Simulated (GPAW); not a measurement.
# Work function of honeycomb SnTe monolayer at several levels, part 2 of 2

Wanted: work functions and dipole of honeycomb SnTe monolayer, with the cost of each level. Where a layer proves gapped, the work function hangs on where the smearing puts the Fermi level, and the band edges take its place.

GPAW 26.7.0; GPAW, PAW setups; layer in a repeated cell with vacuum, relaxation of atoms and in-plane cell (the session's first sound run).

So far, upper work function (eV): step 3 (the slab's potential, PBE, GPAW) 4.09; step 4 (GPAW, PAW setups) 4.25.

## (5) Self-consistent run: xc = "RPBE"

Level of this step: GPAW, PAW setups; slab in vacuum (GPAW).

The same geometry under RPBE, to see how far the functional moves the levels against the vacuum.

The input, run.py:

```python
import json
import numpy as np
from ase import Atoms
from gpaw import GPAW, PW

slab = Atoms(
    ['Te', 'Sn'],
    positions=[
        [2.08763, 1.20529, 7.00000],
        [-0.00000, 2.41059, 8.68563]],
    cell=[[4.17527, -0.0, 0.0], [-2.08763, 3.61589, 0.0], [0.0, 0.0, 15.6856]],
    pbc=[True, True, False])

slab.calc = GPAW(mode=PW(400), xc='RPBE', kpts={'size': (9, 9, 1), 'gamma': True},
                 occupations={'name': 'fermi-dirac', 'width': 0.05}, nbands='200%',
                 convergence={'density': 1e-05}, maxiter=200,
                 poissonsolver={'dipolelayer': 'xy'},
                 symmetry={'tolerance': 1e-3}, txt='slab.txt')
result = {}
energy = slab.get_potential_energy()
fermi = slab.calc.get_fermi_level()
v = slab.calc.get_electrostatic_potential().mean((0, 1)) - fermi
n = slab.calc.get_pseudo_density().mean((0, 1))
L = slab.cell[2, 2]
z = np.arange(len(v)) * L / len(v)
low, high = slab.positions[:, 2].min(), slab.positions[:, 2].max()
below, above = np.interp([low - 4.8, high + 4.8], z, v)
slopes = [np.interp(x, z, np.gradient(v, z)) for x in (low - 4.8, high + 4.8)]
eps = np.array([[slab.calc.get_eigenvalues(k, s) for k in range(len(slab.calc.get_ibz_k_points()))]
                for s in range(slab.calc.get_number_of_spins())]) - fermi
top, bottom = eps[eps < 0].max(), eps[eps > 0].min()
dipole = slab.get_dipole_moment()[2]
print(f'energy {energy:.4f} eV, Fermi level {fermi:.4f} eV, dipole {dipole:.5f} e A')
print(f'potential 4.8 A off the faces, from the Fermi level: lower {below:.4f} eV, upper {above:.4f} eV')
print(f'slope of the potential there: lower {slopes[0]:.5f}, upper {slopes[1]:.5f} eV/A')
print(f'nearest levels on the mesh: {top:.4f} and {bottom:.4f} eV')
print('magnetic moment', round(slab.get_magnetic_moment(), 3))
result.update(energy=energy, fermi=fermi, dipole=dipole, below=below, above=above, slopes=slopes, edges=[top, bottom],
              z=z.tolist(), v=v.tolist(), n=n.tolist(), positions=slab.positions.tolist(),
              forces=slab.get_forces(apply_constraint=False).tolist(), moments=slab.get_magnetic_moments().tolist())
json.dump(result, open('result.json', 'w'))
```

The run is started by

```bash
$ OMP_NUM_THREADS=1 OPENBLAS_NUM_THREADS=1 python run.py
```

The program printed:

```text
energy -6.9394 eV, Fermi level -1.4391 eV, dipole 0.04498 e A
potential 4.8 A off the faces, from the Fermi level: lower 4.5152 eV, upper 3.9734 eV
slope of the potential there: lower -0.00032, upper 0.00075 eV/A
nearest levels on the mesh: -0.9786 and 0.9936 eV
magnetic moment 0.0
```

The job ended after 28 s (1 thread of Arm Neoverse N1, shared host; peak memory 0.19 GiB).

Numbers from this step:

```yaml
dipole_along_the_normal: 0.04498 e·Å
levels_nearest_the_fermi_level_on_the_mesh: -0.9786, 0.9936 eV from the Fermi level
upper_work_function: 3.973 eV
lower_work_function: 4.515 eV
upper_ionisation_energy: 4.952 eV
```

Electrostatic potential energy of an electron (without an applied field's), less the Fermi level, planar mean against z:

```
z (Å)  electrostatic potential energy of an electron (without an applied field's), less the Fermi level, planar mean (eV)
    0                                                                                                                4.24
    1                                                                                                                4.52
    2                                                                                                                4.52
    3                                                                                                                4.51
    4                                                                                                                4.50
    5                                                                                                                4.32
    6                                                                                                                1.59
    7                                                                                                               -14.2
    8                                                                                                               -4.75
    9                                                                                                               -8.82
   10                                                                                                                2.55
   11                                                                                                                3.85
   12                                                                                                                3.96
   13                                                                                                                3.97
   14                                                                                                                3.97
   15                                                                                                                3.97
```

The highest filled level lies 0.979 eV under the Fermi level, so the ionisation energy from the upper face is 3.973 + 0.979 = 4.952 eV, against 5.035 eV in the base run.

## (6) Self-consistent run: xc = "vdW-DF2"

The same geometry under vdW-DF2, to see how far the functional moves the levels against the vacuum (the van der Waals functionals take revPBE setups).

Changes to run.py since step 5:

```diff
@@ -13,3 +13,3 @@
 
-slab.calc = GPAW(mode=PW(400), xc='RPBE', kpts={'size': (9, 9, 1), 'gamma': True},
+slab.calc = GPAW(mode=PW(400), xc='vdW-DF2', kpts={'size': (9, 9, 1), 'gamma': True},
                  occupations={'name': 'fermi-dirac', 'width': 0.05}, nbands='200%',
```

The program printed:

```text
energy -209.7157 eV, Fermi level -1.7804 eV, dipole 0.04930 e A
potential 4.8 A off the faces, from the Fermi level: lower 4.9774 eV, upper 4.3837 eV
slope of the potential there: lower -0.00080, upper 0.00149 eV/A
nearest levels on the mesh: -0.8926 and 0.9316 eV
magnetic moment 0.0
```

The job ended after 42 s (1 thread; peak memory 0.35 GiB).

This step gave:

- dipole along the normal: 0.04930 e·Å
- levels nearest the Fermi level on the mesh: -0.8926, 0.9316 eV from the Fermi level
- upper work function: 4.384 eV
- lower work function: 4.977 eV
- upper ionisation energy: 5.276 eV

The highest filled level lies 0.893 eV under the Fermi level, so the ionisation energy from the upper face is 4.384 + 0.893 = 5.276 eV, against 5.035 eV in the base run.

## (7) Self-consistent run: xc = "revPBE"

The same geometry under revPBE, to see how far the functional moves the levels against the vacuum.

Changes to run.py since step 6:

```diff
@@ -13,3 +13,3 @@
 
-slab.calc = GPAW(mode=PW(400), xc='vdW-DF2', kpts={'size': (9, 9, 1), 'gamma': True},
+slab.calc = GPAW(mode=PW(400), xc='revPBE', kpts={'size': (9, 9, 1), 'gamma': True},
                  occupations={'name': 'fermi-dirac', 'width': 0.05}, nbands='200%',
```

The program printed:

```text
energy -7.0001 eV, Fermi level -1.4515 eV, dipole 0.04476 e A
potential 4.8 A off the faces, from the Fermi level: lower 4.5168 eV, upper 3.9777 eV
slope of the potential there: lower -0.00031, upper 0.00072 eV/A
nearest levels on the mesh: -0.9725 and 0.9898 eV
magnetic moment 0.0
```

The job ended after 28 s (1 thread; peak memory 0.19 GiB).

This step gave:

| Property | Result |
| --- | --- |
| dipole along the normal | 0.04476 e·Å |
| levels nearest the Fermi level on the mesh | -0.9725, 0.9898 eV from the Fermi level |
| upper work function | 3.978 eV |
| lower work function | 4.517 eV |
| upper ionisation energy | 4.950 eV |

The electrostatic potential energy of an electron (without an applied field's), less the Fermi level, planar mean by z:

z (Å), electrostatic potential energy of an electron (without an applied field's), less the Fermi level, planar mean (eV) and a bar from the least value:
```
        0        4.2 ##############################
        1        4.5 ##############################
        2        4.5 ##############################
        3        4.5 ##############################
        4        4.5 ##############################
        5        4.3 ##############################
        6        1.6 #########################
        7      -14.2 
        8       -4.7 ###############
        9       -8.8 #########
       10        2.6 ###########################
       11        3.9 #############################
       12        4.0 #############################
       13        4.0 #############################
       14        4.0 #############################
       15        4.0 #############################
```

The highest filled level lies 0.972 eV under the Fermi level, so the ionisation energy from the upper face is 3.978 + 0.972 = 4.950 eV, against 5.035 eV in the base run.

## (8) Self-consistent run: xc = "LDA"

The same geometry under LDA, to see how far the functional moves the levels against the vacuum.

Changes to run.py since step 7:

```diff
@@ -13,3 +13,3 @@
 
-slab.calc = GPAW(mode=PW(400), xc='revPBE', kpts={'size': (9, 9, 1), 'gamma': True},
+slab.calc = GPAW(mode=PW(400), xc='LDA', kpts={'size': (9, 9, 1), 'gamma': True},
                  occupations={'name': 'fermi-dirac', 'width': 0.05}, nbands='200%',
```

The program printed:

```text
energy -8.4053 eV, Fermi level -1.8434 eV, dipole 0.04575 e A
potential 4.8 A off the faces, from the Fermi level: lower 4.8975 eV, upper 4.3466 eV
slope of the potential there: lower -0.00023, upper 0.00052 eV/A
nearest levels on the mesh: -0.8926 and 0.9228 eV
magnetic moment 0.0
```

The job ended after 25 s (1 thread; peak memory 0.18 GiB).

This step gave:

```yaml
dipole_along_the_normal: 0.04575 e·Å
levels_nearest_the_fermi_level_on_the_mesh: -0.8926, 0.9228 eV from the Fermi level
upper_work_function: 4.347 eV
lower_work_function: 4.898 eV
upper_ionisation_energy: 5.239 eV
```

The highest filled level lies 0.893 eV under the Fermi level, so the ionisation energy from the upper face is 4.347 + 0.893 = 5.239 eV, against 5.035 eV in the base run.

## (9) Real-space grid: mode = "fd"

A real-space grid is a second complete basis, so it checks the plane-wave result.

Changes to run.py since step 8:

```diff
@@ -3,3 +3,3 @@
 from ase import Atoms
-from gpaw import GPAW, PW
+from gpaw import GPAW
 
@@ -13,3 +13,3 @@
 
-slab.calc = GPAW(mode=PW(400), xc='LDA', kpts={'size': (9, 9, 1), 'gamma': True},
+slab.calc = GPAW(mode='fd', h=0.18, xc='PBE', kpts={'size': (9, 9, 1), 'gamma': True},
                  occupations={'name': 'fermi-dirac', 'width': 0.05}, nbands='200%',
```

The program printed:

```text
energy -7.6168 eV, Fermi level -4.3604 eV, dipole 0.04449 e A
potential 4.8 A off the faces, from the Fermi level: lower 4.6267 eV, upper 4.0937 eV
slope of the potential there: lower -0.00026, upper 0.00061 eV/A
nearest levels on the mesh: -0.9444 and 0.9625 eV
magnetic moment 0.0
```

Elapsed: 95 s, on 1 thread; peak memory 0.4 GiB.

This step gave:

- dipole along the normal: 0.04449 e·Å
- levels nearest the Fermi level on the mesh: -0.9444, 0.9625 eV from the Fermi level
- upper work function: 4.094 eV
- lower work function: 4.627 eV
- upper ionisation energy: 5.038 eV

The electrostatic potential energy of an electron (without an applied field's), less the Fermi level, planar mean by z:

z (Å), electrostatic potential energy of an electron (without an applied field's), less the Fermi level, planar mean (eV) and a bar from the least value:
```
        0        4.4 ##############################
        1        4.6 ##############################
        2        4.6 ##############################
        3        4.6 ##############################
        4        4.6 ##############################
        5        4.4 ##############################
        6        1.7 #########################
        7      -14.0 
        8       -4.6 ###############
        9       -8.7 #########
       10        2.7 ###########################
       11        4.0 #############################
       12        4.1 #############################
       13        4.1 #############################
       14        4.1 #############################
       15        4.1 #############################
```

The highest filled level lies 0.944 eV under the Fermi level, so the ionisation energy from the upper face is 4.094 + 0.944 = 5.038 eV, against 5.035 eV in the base run.

## (10) Atomic orbitals: mode = "lcao"

Atom-centred orbitals end a few angstrom from the surface, which tests how much the density's tail matters.

Changes to run.py since step 9:

```diff
@@ -13,4 +13,4 @@
 
-slab.calc = GPAW(mode='fd', h=0.18, xc='PBE', kpts={'size': (9, 9, 1), 'gamma': True},
-                 occupations={'name': 'fermi-dirac', 'width': 0.05}, nbands='200%',
+slab.calc = GPAW(mode='lcao', basis='dzp', h=0.18, xc='PBE', kpts={'size': (9, 9, 1), 'gamma': True},
+                 occupations={'name': 'fermi-dirac', 'width': 0.05}, nbands='120%',
                  convergence={'density': 1e-05}, maxiter=200,
```

The program printed:

```text
energy -6.8626 eV, Fermi level -4.1684 eV, dipole 0.04366 e A
potential 4.8 A off the faces, from the Fermi level: lower 4.4298 eV, upper 3.9070 eV
slope of the potential there: lower -0.00000, upper -0.00000 eV/A
nearest levels on the mesh: -1.0201 and 1.0049 eV
magnetic moment 0.0
```

It took 27 s on 1 thread; peak memory 0.25 GiB.

This step gave:

- dipole along the normal: 0.04366 e·Å
- levels nearest the Fermi level on the mesh: -1.020, 1.005 eV from the Fermi level
- upper work function: 3.907 eV
- lower work function: 4.430 eV
- upper ionisation energy: 4.927 eV

The highest filled level lies 1.02 eV under the Fermi level, so the ionisation energy from the upper face is 3.907 + 1.02 = 4.927 eV, against 5.035 eV in the base run.

## (11) Cost and result by level

Times are for 1 thread of Arm Neoverse N1, shared host. The runs compared:

```
no.         run  upper ionisation energy (eV)  time  memory (GiB)
  1          pw                         5.035  27 s          0.19
  2  optPBE vdW                         5.193  39 s          0.35
  3        RPBE                         4.952  28 s          0.19
  4     vdW DF2                         5.276  42 s          0.35
  5      revPBE                         4.950  28 s          0.19
  6         LDA                         5.239  25 s          0.18
  7          fd                         5.038  95 s           0.4
  8        lcao                         4.927  27 s          0.25
```

## (12) Side by side

Results and costs are gathered.

This step: comparison of work functions, dipole and cost (GPAW 26.7.0).

Ladder, by row:

```
      step  code  work function, upper (eV)  work function, lower (eV)  dipole (e Å)  wall time (s)  peak memory (GiB)  threads
        pw  GPAW                      4.092                      4.626       0.04439           27.1               0.19        1
optPBE-vdW  GPAW                      4.253                       4.83       0.04797          38.79               0.35        1
      RPBE  GPAW                      3.973                      4.515       0.04498          28.36               0.19        1
   vdW-DF2  GPAW                      4.384                      4.977        0.0493          42.21               0.35        1
    revPBE  GPAW                      3.978                      4.517       0.04476          28.38               0.19        1
       LDA  GPAW                      4.347                      4.898       0.04575          24.79               0.18        1
        fd  GPAW                      4.094                      4.627       0.04449          95.49                0.4        1
      lcao  GPAW                      3.907                       4.43       0.04366           26.8               0.25        1
```

## (13) Outcome

| Property | Result |
| --- | --- |
| work function, upper and lower face (Fermi level placed in the gap by the smearing) | 4.092 and 4.626 eV |
| ionisation energy from the upper face (highest filled level on the mesh) | 5.03 eV |
| electron affinity from the upper face (lowest empty Kohn-Sham level on the mesh) | 3.13 eV |
| dipole along the normal | 0.0444 e Å |

In words: With plane waves and PBE the ionisation energy from the upper face is 5.03 eV and the Kohn-Sham electron affinity 3.13 eV. The two faces differ by 0.53 eV, the step that the slab's dipole makes (e p/(ε0 A) gives 0.53 eV), so the dipole layer is needed. The levels nearest the Fermi level on the mesh lie 1.90 eV apart, so the slab is gapped there: the smearing puts the Fermi level inside the gap, and from either face the ionisation energy is the work function plus 0.94 eV. Both are Kohn-Sham levels on the mesh, and semilocal gaps are too small, so the affinity tends to come out too large and the ionisation energy too small. Work functions of a gapped slab move with the place of the Fermi level in the gap; over the runs without a planted fault the highest filled level on the mesh lies 4.93 (lcao) to 5.28 eV (vdW-DF2) under the upper vacuum level. With elements this heavy, spin-orbit coupling can move band edges by tenths of an eV. The relaxation of atoms and cell ran in a fully periodic cell without the dipole layer, so the atoms of this polar layer felt a small spurious field. The layer's cell and atoms come from the relaxation; spin-orbit coupling and temperature are left out.

[Logs are printed without paths, hosts, clocks, repeated set-up lines and the standing remarks that a program may print on its own settings, such as how far it seeks lower states.]

[Hosts, paths, dates, database ids (printed as entryN), source tags and the programs' standing remarks are cut or masked in the printed files.]
